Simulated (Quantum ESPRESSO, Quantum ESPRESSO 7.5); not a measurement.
## Complex bands of Be2C (antifluorite type) under compression and tension

Wanted: energy, gap and decay constants of Be2C (antifluorite type) over a range of lattice constants.

Method: plane-wave DFT, PBE, GBRV ultrasoft pseudopotentials, in Quantum ESPRESSO 7.5.

The structure was built from a prototype and need not be the compound's stable phase.

### 1. Starting point

The structure is cubic, space group Fm-3m (No. 225). Conventional cell: a = 4.070 Å, b = 4.070 Å, c = 4.070 Å, α = 90.00°, β = 90.00°, γ = 90.00°. Nearest to C lie 8 Be at 1.76 Å. Nearest to Be lie 4 C at 1.76 Å. Farther neighbours are not listed.

### 2. Self-consistent run, a = 4.07 Å

pwcond needs a cell whose third axis lies along the current and stands perpendicular to the other two.

Input file a0.scf.in:

```
&control
  prefix = 'a0.scf'
  outdir = './out'
  pseudo_dir = './pseudo'
  calculation = 'scf'
  tprnfor = .true.
/
&system
  ibrav = 0
  nat = 6
  ntyp = 2
  ecutwfc = 40
  ecutrho = 200
  occupations = 'fixed'
  nbnd = 16
/
&electrons
  conv_thr = 1e-09
  mixing_beta = 0.6
  electron_maxstep = 120
/
ATOMIC_SPECIES
  C   12.0110  c_pbe_v1.2.uspp.F.UPF
  Be  9.0122  be_pbe_v1.4.uspp.F.UPF
CELL_PARAMETERS angstrom
  2.87792459942925 0.00000000000000 0.00000000000000
  0.00000000000000 2.87792459942925 0.00000000000000
  0.00000000000000 0.00000000000000 4.07000000000000
ATOMIC_POSITIONS crystal
  C   0.000000000000 0.000000000000 0.000000000000
  Be  0.500000000000 0.000000000000 0.250000000000
  Be  0.000000000000 0.500000000000 0.250000000000
  C   0.500000000000 0.500000000000 0.500000000000
  Be  0.500000000000 0.000000000000 0.750000000000
  Be  0.000000000000 0.500000000000 0.750000000000
K_POINTS automatic
  8 8 6 0 0 0
```

On the command line:

```
$ OMP_NUM_THREADS=1 mpirun -n 2 pw.x -nk 2 -in a0.scf.in > a0.scf.out
```

Log:

```text
Program PWSCF v.7.5 starts
[citation notice left out]

     Parallel version (MPI & OpenMP), running on       2 processor cores
     Number of MPI processes:                 2
     Threads/MPI process:                     1

     MPI processes distributed on     1 nodes
[...]
Current dimensions of program PWSCF are:
     Max number of different atomic species (ntypx) = 10
     Max number of k-points (npk) =  40000
     Max angular momentum in pseudopotentials (lmaxx) =  4
     Found identity + ( -0.5000 -0.5000 -0.5000) symmetry
     This is a supercell, fractional translations are disabled
     Message from routine setup:
     using ibrav=0 with symmetry is DISCOURAGED, use correct ibrav instead

     K-points division:     npool     =       2
     Subspace diagonalization in iterative solution of the eigenvalue problem:
     a serial algorithm will be used

     G-vector sticks info
     --------------------
     sticks:   dense  smooth     PW     G-vecs:    dense   smooth      PW
     Sum         481     373    121                10955     7731    1465

     Using Slab Decomposition

     bravais-lattice index     =            0
     lattice parameter (alat)  =       5.4385  a.u.
     unit-cell volume          =     227.4835 (a.u.)^3
     number of atoms/cell      =            6
     number of atomic types    =            2
     number of electrons       =        24.00
     number of Kohn-Sham states=           16
     kinetic-energy cutoff     =      40.0000  Ry
     charge density cutoff     =     200.0000  Ry
     scf convergence threshold =      1.0E-09
     mixing beta               =       0.6000
     number of iterations used =            8  plain     mixing
     Exchange-correlation=  SLA  PW   PBX  PBC
                           (   1   4   3   4   0   0   0)

     celldm(1)=   5.438489  celldm(2)=   0.000000  celldm(3)=   0.000000
     celldm(4)=   0.000000  celldm(5)=   0.000000  celldm(6)=   0.000000

     crystal axes: (cart. coord. in units of alat)
               a(1) = (   1.000000   0.000000   0.000000 )
               a(2) = (   0.000000   1.000000   0.000000 )
               a(3) = (   0.000000   0.000000   1.414214 )

     reciprocal axes: (cart. coord. in units 2 pi/alat)
               b(1) = (  1.000000  0.000000  0.000000 )
               b(2) = (  0.000000  1.000000  0.000000 )
               b(3) = (  0.000000  0.000000  0.707107 )

     PseudoPot. # 1 for C  read from file:
     ./pseudo/c_pbe_v1.2.uspp.F.UPF
     Pseudo is Ultrasoft + core correction, Zval =  4.0
     Generated by new atomic code, or converted to UPF format
     Using radial grid of  721 points,  4 beta functions with:
                l(1) =   0
                l(2) =   0
                l(3) =   1
                l(4) =   1
     Q(r) pseudized with  8 coefficients,  rinner =    1.100   1.100   1.100

     PseudoPot. # 2 for Be read from file:
     ./pseudo/be_pbe_v1.4.uspp.F.UPF
     Pseudo is Ultrasoft, Zval =  4.0
     Generated by new atomic code, or converted to UPF format
     Using radial grid of  769 points,  6 beta functions with:
                l(1) =   0
                l(2) =   0
                l(3) =   0
                l(4) =   1
                l(5) =   1
                l(6) =   2
     Q(r) pseudized with 10 coefficients,  rinner =    1.000   1.000   1.000
                                                       1.000   1.000

     atomic species   valence    mass     pseudopotential
     C                 4.00    12.01100     C ( 1.00)
     Be                4.00     9.01220     Be( 1.00)

     16 Sym. Ops., with inversion, found

   Cartesian axes

     site n.     atom                  positions (alat units)
         1        C      tau(   1) = (   0.0000000   0.0000000   0.0000000  )
         2        Be     tau(   2) = (   0.5000000   0.0000000   0.3535534  )
         3        Be     tau(   3) = (   0.0000000   0.5000000   0.3535534  )
         4        C      tau(   4) = (   0.5000000   0.5000000   0.7071068  )
         5        Be     tau(   5) = (   0.5000000   0.0000000   1.0606602  )
         6        Be     tau(   6) = (   0.0000000   0.5000000   1.0606602  )

     number of k points=    60
                       cart. coord. in units 2pi/alat
        k(    1) = (   0.0000000   0.0000000   0.0000000), wk =   0.0052083
        k(    2) = (   0.0000000   0.0000000   0.1178511), wk =   0.0104167
        k(    3) = (   0.0000000   0.0000000   0.2357023), wk =   0.0104167
        k(    4) = (   0.0000000   0.0000000  -0.3535534), wk =   0.0052083
        k(    5) = (   0.0000000   0.1250000   0.0000000), wk =   0.0208333
        k(    6) = (   0.0000000   0.1250000   0.1178511), wk =   0.0416667
        k(    7) = (   0.0000000   0.1250000   0.2357023), wk =   0.0416667
        k(    8) = (   0.0000000   0.1250000  -0.3535534), wk =   0.0208333
        k(    9) = (   0.0000000   0.2500000   0.0000000), wk =   0.0208333
        k(   10) = (   0.0000000   0.2500000   0.1178511), wk =   0.0416667
[...]
k(   60) = (  -0.5000000  -0.5000000  -0.3535534), wk =   0.0052083

     Dense  grid:    10955 G-vectors     FFT dimensions: (  25,  25,  36)

     Smooth grid:     7731 G-vectors     FFT dimensions: (  24,  24,  32)

     Estimated max dynamical RAM per process >      28.06 MB

     Estimated total dynamical RAM >      53.45 MB

     Initial potential from superposition of free atoms

     starting charge      23.9993, renormalised to      24.0000
     Starting wfcs are   28 randomized atomic wfcs

     total cpu time spent up to now is        1.0 secs

     per-process dynamical memory:    22.8 Mb

     Self-consistent Calculation

     iteration #  1     ecut=    40.00 Ry     beta= 0.60
     Davidson diagonalization with overlap
     ethr =  1.00E-02,  avg # of iterations =  2.0

     total cpu time spent up to now is        1.3 secs

     total energy              =    -135.83447003 Ry
     estimated scf accuracy    <       0.57188258 Ry

     iteration #  2     ecut=    40.00 Ry     beta= 0.60
[...]
total energy              =    -135.98928223 Ry
     estimated scf accuracy    <       0.05750828 Ry

     iteration #  3     ecut=    40.00 Ry     beta= 0.60
[...]
total energy              =    -135.99528143 Ry
     estimated scf accuracy    <       0.00325961 Ry

     iteration #  4     ecut=    40.00 Ry     beta= 0.60
[...]
total energy              =    -135.99569169 Ry
     estimated scf accuracy    <       0.00089863 Ry

     iteration #  5     ecut=    40.00 Ry     beta= 0.60
[...]
total energy              =    -135.99581408 Ry
     estimated scf accuracy    <       0.00000948 Ry

     iteration #  6     ecut=    40.00 Ry     beta= 0.60
[...]
total energy              =    -135.99581961 Ry
     estimated scf accuracy    <       0.00000502 Ry

     iteration #  7     ecut=    40.00 Ry     beta= 0.60
[...]
total energy              =    -135.99582010 Ry
     estimated scf accuracy    <       0.00000020 Ry

     iteration #  8     ecut=    40.00 Ry     beta= 0.60
[...]
total energy              =    -135.99582016 Ry
     estimated scf accuracy    <       0.00000033 Ry

     iteration #  9     ecut=    40.00 Ry     beta= 0.60
[...]
End of self-consistent calculation

          k = 0.0000 0.0000 0.0000 (   999 PWs)   bands (ev):

   -86.6021 -86.5740 -86.5487 -86.5258  -3.9597   0.0946   5.0084   6.9246
     6.9246  12.4631  12.4631  12.4631  13.7113  16.9742  16.9742  16.9749

          k = 0.0000 0.0000 0.1179 (   975 PWs)   bands (ev):

   -86.6003 -86.5760 -86.5469 -86.5260  -3.7976  -0.4592   5.7633   7.1374
     7.1374  11.6233  11.6233  11.9734  14.0638  17.1292  17.9922  17.9922

          k = 0.0000 0.0000 0.2357 (   976 PWs)   bands (ev):

   -86.5949 -86.5809 -86.5428 -86.5308  -3.3169  -1.5257   7.3761   7.7687
     7.7687  10.1438  10.1438  10.7516  15.1564  17.5627  18.8597  19.9761

          k = 0.0000 0.0000-0.3536 (   960 PWs)   bands (ev):

   -86.5876 -86.5876 -86.5366 -86.5366  -2.5395  -2.5394   8.7927   8.7927
     8.7929   8.7929   9.1453   9.1455  17.0371  17.0375  18.1884  18.1888

          k = 0.0000 0.1250 0.0000 (   983 PWs)   bands (ev):

   -86.6000 -86.5725 -86.5507 -86.5264  -3.7771   0.2064   5.1261   6.0002
     7.1436  11.1605  11.5256  12.3754  14.6985  17.2457  17.9557  18.0178

          k = 0.0000 0.1250 0.1179 (   979 PWs)   bands (ev):

   -86.5982 -86.5742 -86.5491 -86.5279  -3.6153  -0.3211   5.5033   6.5753
     7.3526   9.9690  11.6411  11.9679  15.0101  17.7217  18.0671  18.7493

[...]
highest occupied, lowest unoccupied level (ev):    12.4631   13.7112

!    total energy              =    -135.99582022 Ry
     estimated scf accuracy    <          2.7E-10 Ry

     The total energy is the sum of the following terms:
     one-electron contribution =     -47.61547927 Ry
     hartree contribution      =      19.81018971 Ry
     xc contribution           =     -28.54903955 Ry
     ewald contribution        =     -79.64149112 Ry

     convergence has been achieved in   9 iterations

     Forces acting on atoms (cartesian axes, Ry/au):

     atom    1 type  1   force =     0.00000000    0.00000000    0.00000000
     atom    2 type  2   force =     0.00000000    0.00000000   -0.00016266
     atom    3 type  2   force =     0.00000000    0.00000000   -0.00016266
     atom    4 type  1   force =     0.00000000    0.00000000    0.00000000
     atom    5 type  2   force =     0.00000000    0.00000000    0.00016266
     atom    6 type  2   force =     0.00000000    0.00000000    0.00016266

     Total force =     0.000325     Total SCF correction =     0.000001

[...]
=------------------------------------------------------------------------------=
   JOB DONE.
=------------------------------------------------------------------------------=
```

Run time: 5.1 s. Hardware: 2 MPI ranks of Intel Xeon 6975P-C (Granite Rapids), shared host; peak memory 0.15 GiB.

Numbers from this step:

| Quantity | Value |
| --- | --- |
| free energy | -1850.3174 eV |
| valence top, on the run's zero | 12.46 eV |
| conduction bottom, on the run's zero | 13.71 eV |
| gap by band count | 1.248 eV |

[end of part 1 of 4]

[Logs are printed without paths, hosts, clocks, repeated set-up lines and the standing remarks that a program may print on its own settings, such as how far it seeks lower states.]

[Hosts, paths, dates, database ids (printed as entryN), source tags and the programs' standing remarks are cut or masked in the printed files.]

[Maps of the electrostatic potential energy from the unnamed code leave out the sawtooth potential of an applied field or a dipole correction, so their vacuum need not be flat; planar profiles and work functions include it.]
